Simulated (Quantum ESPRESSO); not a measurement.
# Al2O3(0001), one Al layer on each face: a series in the number of units, part 9 of 13

Aim: how the results for Al2O3(0001), one Al layer on each face change with the number of units.

Quantum ESPRESSO 7.5; plane-wave DFT, PBE, GBRV ultrasoft pseudopotentials.

So far. Step 13 (Relaxation with pw.x, 3 units): The relaxation lowers the energy by 340 meV an atom. Step 17 (Relaxing the ions, 4 units): The relaxation lowers the energy by 244 meV an atom.

**19. Ground state, 4 units: field 0.1 V/Å**

Contents of m2.f1.in:

```
&control
  prefix = 'm2.f1'
  outdir = './out'
  pseudo_dir = './pseudo'
  calculation = 'scf'
  tprnfor = .true.
  tefield = .true.
  dipfield = .true.
/
&system
  ibrav = 0
  nat = 20
  ntyp = 2
  ecutwfc = 40
  ecutrho = 200
  occupations = 'fixed'
  edir = 3
  emaxpos = 0.97
  eopreg = 0.04
  eamp = 0.00194469
  nbnd = 52
/
&electrons
  conv_thr = 1e-09
  mixing_beta = 0.4
  electron_maxstep = 120
  mixing_mode = 'plain'
  startingpot = 'file'
/
ATOMIC_SPECIES
  Al  26.9815  al_pbe_v1.uspp.F.UPF
  O   15.9990  o_pbe_v1.2.uspp.F.UPF
CELL_PARAMETERS angstrom
  4.81477010500000 0.00000000000000 0.00000000000000
  -2.40738505250000 4.16971322504447 0.00000000000000
  0.00000000000000 0.00000000000000 24.29174505675239
ATOMIC_POSITIONS crystal
  Al  0.333333333300 0.666666666700 0.360848223400
  O   0.343781886600 0.318036310500 0.364769517900
  O   0.681963689500 0.025745576000 0.364769517900
  O   0.974254424000 0.656218113400 0.364769517900
  Al  0.000000000000 0.000000000000 0.400560516100
  Al  0.666666666700 0.333333333300 0.412459877800
  O   0.310275237500 -0.002513842500 0.454156011000
  O   0.002513842500 0.312789080000 0.454156011000
  O   0.687210920000 0.689724762500 0.454156011000
  Al  0.333333333300 0.666666666700 0.491522362400
  Al  0.000000000000 0.000000000000 0.508477637600
  O   0.023058095800 0.669180509200 0.545843989000
  O   0.330819490800 0.353877586700 0.545843989000
  O   0.646122413300 0.976941904200 0.545843989000
  Al  0.666666666700 0.333333333300 0.587540122200
  Al  0.333333333300 0.666666666700 0.599439483900
  O   0.989551446800 0.348630356100 0.635230482100
  O   0.651369643900 0.640921090600 0.635230482100
  O   0.359078909400 0.010448553200 0.635230482100
  Al  0.000000000000 0.000000000000 0.639151776600
K_POINTS automatic
  6 6 1 0 0 0
```

On the command line:

```bash
$ cp -r out/m2.f0.save out/m2.f1.save
$ OMP_NUM_THREADS=1 mpirun -n 8 pw.x -nk 2 -in m2.f1.in > m2.f1.out
```

What it wrote:

```text
[banner, memory and clock lines left out]
Program PWSCF v.7.5 starts
[...]
number of electrons       =        96.00
     number of Kohn-Sham states=           52
     kinetic-energy cutoff     =      40.0000  Ry
     charge density cutoff     =     200.0000  Ry
[...]
number of k points=    20
[...]
Dense  grid:   157389 G-vectors     FFT dimensions: (  45,  45, 216)
[...]
The initial density is read from file :
[...]
negative rho (up, down):  1.167E-03 0.000E+00
[...]
Starting wfcs are   80 randomized atomic wfcs
[...]
negative rho (up, down):  1.166E-03 0.000E+00
[...]
estimated scf accuracy    <       0.00220581 Ry
[...]
negative rho (up, down):  1.167E-03 0.000E+00
[...]
estimated scf accuracy    <       0.00028418 Ry
[...]
negative rho (up, down):  1.167E-03 0.000E+00
[...]
estimated scf accuracy    <       0.00000729 Ry
[...]
negative rho (up, down):  1.167E-03 0.000E+00
[...]
estimated scf accuracy    <       0.00000185 Ry
[...]
negative rho (up, down):  1.167E-03 0.000E+00
[...]
estimated scf accuracy    <       0.00000038 Ry
[...]
negative rho (up, down):  1.167E-03 0.000E+00
[...]
estimated scf accuracy    <       0.00000002 Ry
[...]
negative rho (up, down):  1.167E-03 0.000E+00
[...]
estimated scf accuracy    <          8.9E-09 Ry
[...]
negative rho (up, down):  1.167E-03 0.000E+00
[...]
Computed dipole along edir(3) :
        Dipole                0.1392 Ry au,          0.3538 Debye
        Dipole field          0.0005 Ry au,
        E field amplitude [Ha a.u.]:  1.9447E-03
        Potential amp.        0.1246 Ry
        Total length         44.0686 bohr
[...]
highest occupied, lowest unoccupied level (ev):    -1.5635    3.0157
!    total energy              =    -443.59375542 Ry
     estimated scf accuracy    <          1.3E-10 Ry
[...]
one-electron contribution =   -5303.61549577 Ry
     hartree contribution      =    2690.53941596 Ry
     xc contribution           =    -124.62519883 Ry
     ewald contribution        =    2294.10799062 Ry
     electric field correction =      -0.00046740 Ry
     convergence has been achieved in   8 iterations
     negative rho (up, down):  1.167E-03 0.000E+00
[...]
Total force =     0.011800     Total SCF correction =     0.000012
[...]
```

Elapsed: 1.7 min, on 8 MPI ranks of Arm Neoverse N1, shared host; peak memory 1.1 GiB.

Read from the output:

```
free energy                          : -6035.4005 eV
dipole along the normal              : 0.07366 e·Å
valence top, on the run's zero       : -1.563 eV
conduction bottom, on the run's zero : 3.016 eV
gap by band count                    : 4.579 eV
```

**20. Relaxing the ions, 4 units: field 0.1 V/Å**

m2.r1.in is the input of step 19 with these lines changed:

```diff
@@ -1,9 +1,11 @@
 &control
-  prefix = 'm2.f1'
+  prefix = 'm2.r1'
   outdir = './out'
   pseudo_dir = './pseudo'
-  calculation = 'scf'
-  tprnfor = .true.
+  nstep = 90
+  forc_conv_thr = 6e-05
+  calculation = 'relax'
   tefield = .true.
   dipfield = .true.
+  etot_conv_thr = 1e-07
 /
@@ -20,10 +22,9 @@
   eamp = 0.00194469
-  nbnd = 52
 /
 &electrons
-  conv_thr = 1e-09
+  conv_thr = 1e-10
   mixing_beta = 0.4
   electron_maxstep = 120
-  mixing_mode = 'plain'
-  startingpot = 'file'
+/
+&ions
 /
```

On the command line:

```bash
$ OMP_NUM_THREADS=1 mpirun -n 8 pw.x -nk 2 -in m2.r1.in > m2.r1.out
```

What it wrote:

```text
[banner, memory and clock lines left out]
Program PWSCF v.7.5 starts
[...]
number of electrons       =        96.00
     number of Kohn-Sham states=           48
     kinetic-energy cutoff     =      40.0000  Ry
     charge density cutoff     =     200.0000  Ry
[...]
number of k points=    20
[...]
Dense  grid:   157389 G-vectors     FFT dimensions: (  45,  45, 216)
[...]
negative rho (up, down):  5.152E-04 0.000E+00
[...]
Starting wfcs are   80 randomized atomic wfcs
[...]
negative rho (up, down):  5.751E-04 0.000E+00
[...]
estimated scf accuracy    <       4.92776673 Ry
[...]
negative rho (up, down):  7.211E-04 0.000E+00
[...]
estimated scf accuracy    <       0.17114034 Ry
[...]
negative rho (up, down):  9.930E-04 0.000E+00
[...]
estimated scf accuracy    <       0.06874834 Ry
[...]
negative rho (up, down):  1.176E-03 0.000E+00
[...]
estimated scf accuracy    <       0.01510281 Ry
[...]
negative rho (up, down):  1.167E-03 0.000E+00
[...]
estimated scf accuracy    <       0.00161190 Ry
[...]
negative rho (up, down):  1.153E-03 0.000E+00
[...]
estimated scf accuracy    <       0.00217466 Ry
[...]
negative rho (up, down):  1.156E-03 0.000E+00
[...]
estimated scf accuracy    <       0.00011705 Ry
[...]
negative rho (up, down):  1.159E-03 0.000E+00
[...]
estimated scf accuracy    <       0.00000539 Ry
[...]
negative rho (up, down):  1.162E-03 0.000E+00
[...]
estimated scf accuracy    <       0.00000651 Ry
[...]
negative rho (up, down):  1.164E-03 0.000E+00
[...]
estimated scf accuracy    <       0.00000096 Ry
[...]
negative rho (up, down):  1.165E-03 0.000E+00
[...]
estimated scf accuracy    <       0.00000003 Ry
[...]
negative rho (up, down):  1.166E-03 0.000E+00
[...]
estimated scf accuracy    <       0.00000003 Ry
[...]
negative rho (up, down):  1.166E-03 0.000E+00
[...]
estimated scf accuracy    <          8.7E-10 Ry
[...]
negative rho (up, down):  1.167E-03 0.000E+00
[...]
highest occupied level (ev):    -1.5635
!    total energy              =    -443.59375542 Ry
     estimated scf accuracy    <          4.7E-11 Ry
[...]
one-electron contribution =   -5303.61563427 Ry
     hartree contribution      =    2690.53956202 Ry
     xc contribution           =    -124.62520642 Ry
     ewald contribution        =    2294.10799062 Ry
     electric field correction =      -0.00046736 Ry
     convergence has been achieved in  14 iterations
     negative rho (up, down):  1.167E-03 0.000E+00
[...]
Total force =     0.011798     Total SCF correction =     0.000018
[...]
negative rho (up, down):  1.166E-03 0.000E+00
[...]
negative rho (up, down):  1.166E-03 0.000E+00
[...]
estimated scf accuracy    <       0.00012499 Ry
[...]
negative rho (up, down):  1.167E-03 0.000E+00
[...]
estimated scf accuracy    <       0.00000782 Ry
[...]
negative rho (up, down):  1.167E-03 0.000E+00
[...]
estimated scf accuracy    <       0.00000104 Ry
[...]
negative rho (up, down):  1.167E-03 0.000E+00
[...]
estimated scf accuracy    <       0.00000023 Ry
[...]
negative rho (up, down):  1.167E-03 0.000E+00
[...]
estimated scf accuracy    <       0.00000013 Ry
[...]
negative rho (up, down):  1.167E-03 0.000E+00
[...]
estimated scf accuracy    <       0.00000003 Ry
[...]
negative rho (up, down):  1.167E-03 0.000E+00
[...]
estimated scf accuracy    <          5.1E-10 Ry
[...]
negative rho (up, down):  1.167E-03 0.000E+00
[...]
estimated scf accuracy    <          5.6E-10 Ry
[...]
negative rho (up, down):  1.167E-03 0.000E+00
[...]
estimated scf accuracy    <          1.9E-10 Ry
[...]
negative rho (up, down):  1.167E-03 0.000E+00
[...]
highest occupied level (ev):    -1.6004
!    total energy              =    -443.59382953 Ry
     estimated scf accuracy    <          2.3E-11 Ry
[...]
one-electron contribution =   -5303.61360631 Ry
     hartree contribution      =    2690.53932961 Ry
     xc contribution           =    -124.62525499 Ry
     ewald contribution        =    2294.10626572 Ry
     electric field correction =      -0.00056356 Ry
     convergence has been achieved in  10 iterations
     negative rho (up, down):  1.167E-03 0.000E+00
[...]
Total force =     0.003317     Total SCF correction =     0.000013
[...]
negative rho (up, down):  1.167E-03 0.000E+00
[...]
negative rho (up, down):  1.167E-03 0.000E+00
[...]
estimated scf accuracy    <       0.00000278 Ry
[...]
negative rho (up, down):  1.167E-03 0.000E+00
[...]
estimated scf accuracy    <       0.00000029 Ry
[...]
negative rho (up, down):  1.167E-03 0.000E+00
[...]
estimated scf accuracy    <       0.00000005 Ry
[...]
negative rho (up, down):  1.167E-03 0.000E+00
[...]
estimated scf accuracy    <       0.00000001 Ry
[...]
negative rho (up, down):  1.167E-03 0.000E+00
[...]
estimated scf accuracy    <          2.9E-09 Ry
[...]
negative rho (up, down):  1.167E-03 0.000E+00
[...]
estimated scf accuracy    <          4.3E-10 Ry
[...]
negative rho (up, down):  1.167E-03 0.000E+00
[...]
estimated scf accuracy    <          7.5E-11 Ry
[...]
negative rho (up, down):  1.167E-03 0.000E+00
[...]
estimated scf accuracy    <          7.4E-11 Ry
[...]
negative rho (up, down):  1.167E-03 0.000E+00
[...]
highest occupied level (ev):    -1.6011
!    total energy              =    -443.59384072 Ry
     estimated scf accuracy    <          7.5E-13 Ry
[...]
one-electron contribution =   -5303.60957961 Ry
     hartree contribution      =    2690.53759334 Ry
     xc contribution           =    -124.62522954 Ry
     ewald contribution        =    2294.10395271 Ry
     electric field correction =      -0.00057762 Ry
     convergence has been achieved in   9 iterations
     negative rho (up, down):  1.167E-03 0.000E+00
[...]
Total force =     0.002907     Total SCF correction =     0.000003
[...]
negative rho (up, down):  1.167E-03 0.000E+00
[...]
negative rho (up, down):  1.167E-03 0.000E+00
[...]
estimated scf accuracy    <       0.00000163 Ry
[...]
negative rho (up, down):  1.167E-03 0.000E+00
[...]
estimated scf accuracy    <       0.00000020 Ry
[...]
negative rho (up, down):  1.167E-03 0.000E+00
[...]
estimated scf accuracy    <       0.00000004 Ry
[...]
negative rho (up, down):  1.167E-03 0.000E+00
[...]
estimated scf accuracy    <          7.6E-09 Ry
[...]
negative rho (up, down):  1.167E-03 0.000E+00
[...]
estimated scf accuracy    <          1.2E-09 Ry
[...]
negative rho (up, down):  1.167E-03 0.000E+00
[...]
estimated scf accuracy    <          6.3E-11 Ry
[...]
negative rho (up, down):  1.167E-03 0.000E+00
[...]
highest occupied level (ev):    -1.6014
!    total energy              =    -443.59385112 Ry
     estimated scf accuracy    <          1.9E-11 Ry
[...]
one-electron contribution =   -5303.60544433 Ry
     hartree contribution      =    2690.53583964 Ry
     xc contribution           =    -124.62519884 Ry
     ewald contribution        =    2294.10154045 Ry
     electric field correction =      -0.00058804 Ry
     convergence has been achieved in   7 iterations
     negative rho (up, down):  1.167E-03 0.000E+00
[...]
Total force =     0.002515     Total SCF correction =     0.000012
[...]
negative rho (up, down):  1.166E-03 0.000E+00
[...]
negative rho (up, down):  1.166E-03 0.000E+00
[...]
estimated scf accuracy    <       0.00000257 Ry
[...]
negative rho (up, down):  1.167E-03 0.000E+00
[...]
estimated scf accuracy    <       0.00000036 Ry
[...]
negative rho (up, down):  1.167E-03 0.000E+00
[...]
estimated scf accuracy    <       0.00000009 Ry
[...]
negative rho (up, down):  1.167E-03 0.000E+00
[...]
estimated scf accuracy    <       0.00000001 Ry
[...]
negative rho (up, down):  1.167E-03 0.000E+00
[...]
estimated scf accuracy    <          3.5E-09 Ry
[...]
negative rho (up, down):  1.167E-03 0.000E+00
[...]
negative rho (up, down):  1.166E-03 0.000E+00
[...]
estimated scf accuracy    <       0.00000493 Ry
[...]
negative rho (up, down):  1.166E-03 0.000E+00
[...]
estimated scf accuracy    <       0.00000093 Ry
[...]
negative rho (up, down):  1.166E-03 0.000E+00
[...]
estimated scf accuracy    <       0.00000025 Ry
[...]
negative rho (up, down):  1.166E-03 0.000E+00
[...]
estimated scf accuracy    <       0.00000004 Ry
[...]
negative rho (up, down):  1.166E-03 0.000E+00
[...]
estimated scf accuracy    <       0.00000002 Ry
[...]
negative rho (up, down):  1.166E-03 0.000E+00
[...]
estimated scf accuracy    <          4.0E-10 Ry
[...]
negative rho (up, down):  1.166E-03 0.000E+00
[...]
estimated scf accuracy    <          4.8E-10 Ry
[...]
negative rho (up, down):  1.166E-03 0.000E+00
[...]
estimated scf accuracy    <          5.9E-11 Ry
[...]
negative rho (up, down):  1.166E-03 0.000E+00
[...]
Computed dipole along edir(3) :
        Dipole                0.2052 Ry au,          0.5216 Debye
        Dipole field          0.0008 Ry au,
        E field amplitude [Ha a.u.]:  1.9447E-03
        Potential amp.        0.1023 Ry
        Total length         44.0686 bohr
[...]
highest occupied level (ev):    -1.6022
!    total energy              =    -443.59388186 Ry
     estimated scf accuracy    <          5.0E-12 Ry
[...]
one-electron contribution =   -5303.57929731 Ry
     hartree contribution      =    2690.52463896 Ry
     xc contribution           =    -124.62501323 Ry
     ewald contribution        =    2294.08642710 Ry
     electric field correction =      -0.00063739 Ry
     convergence has been achieved in   9 iterations
     negative rho (up, down):  1.166E-03 0.000E+00
[...]
Total force =     0.001121     Total SCF correction =     0.000007
[...]
```

It took 14 min on 8 MPI ranks; peak memory 1.1 GiB.

Relaxation path:

| step | energy less that of the first step (eV) | largest force (eV/Å) |
| --- | --- | --- |
| 1 | 0.0000 | 0.0905 |
| 2 | -0.0010 | 0.0504 |
| 3 | -0.0012 | 0.0428 |
| 4 | -0.0013 | 0.0363 |
| 5 | -0.0015 | 0.0274 |
| 6 | -0.0016 | 0.0150 |
| 7 | -0.0017 | 0.0100 |
| 8 | -0.0017 | 0.0070 |
| 9 | -0.0017 | 0.0021 |
| 10 | -0.0017 | 0.0016 |
| 11 | -0.0017 | 0.0008 |

The atoms that moved most (Å):

| atom | dx | dy | dz | length |
| --- | --- | --- | --- | --- |
| Al1 | 0.000 | 0.000 | 0.014 | 0.014 |
| Al20 | 0.000 | 0.000 | 0.014 | 0.014 |

Numbers from this step:

- free energy: -6035.4023 eV
- dipole along the normal: 0.1086 e·Å
- valence top, on the run's zero: -1.603 eV

(Continued in part 10 of 13.)

[Logs are printed without paths, hosts, clocks, repeated set-up lines and the standing remarks that a program may print on its own settings, such as how far it seeks lower states.]

[Hosts, paths, dates, database ids (printed as entryN), source tags and the programs' standing remarks are cut or masked in the printed files.]

[Maps of the electrostatic potential energy from the unnamed code leave out the sawtooth potential of an applied field or a dipole correction, so their vacuum need not be flat; planar profiles and work functions include it.]
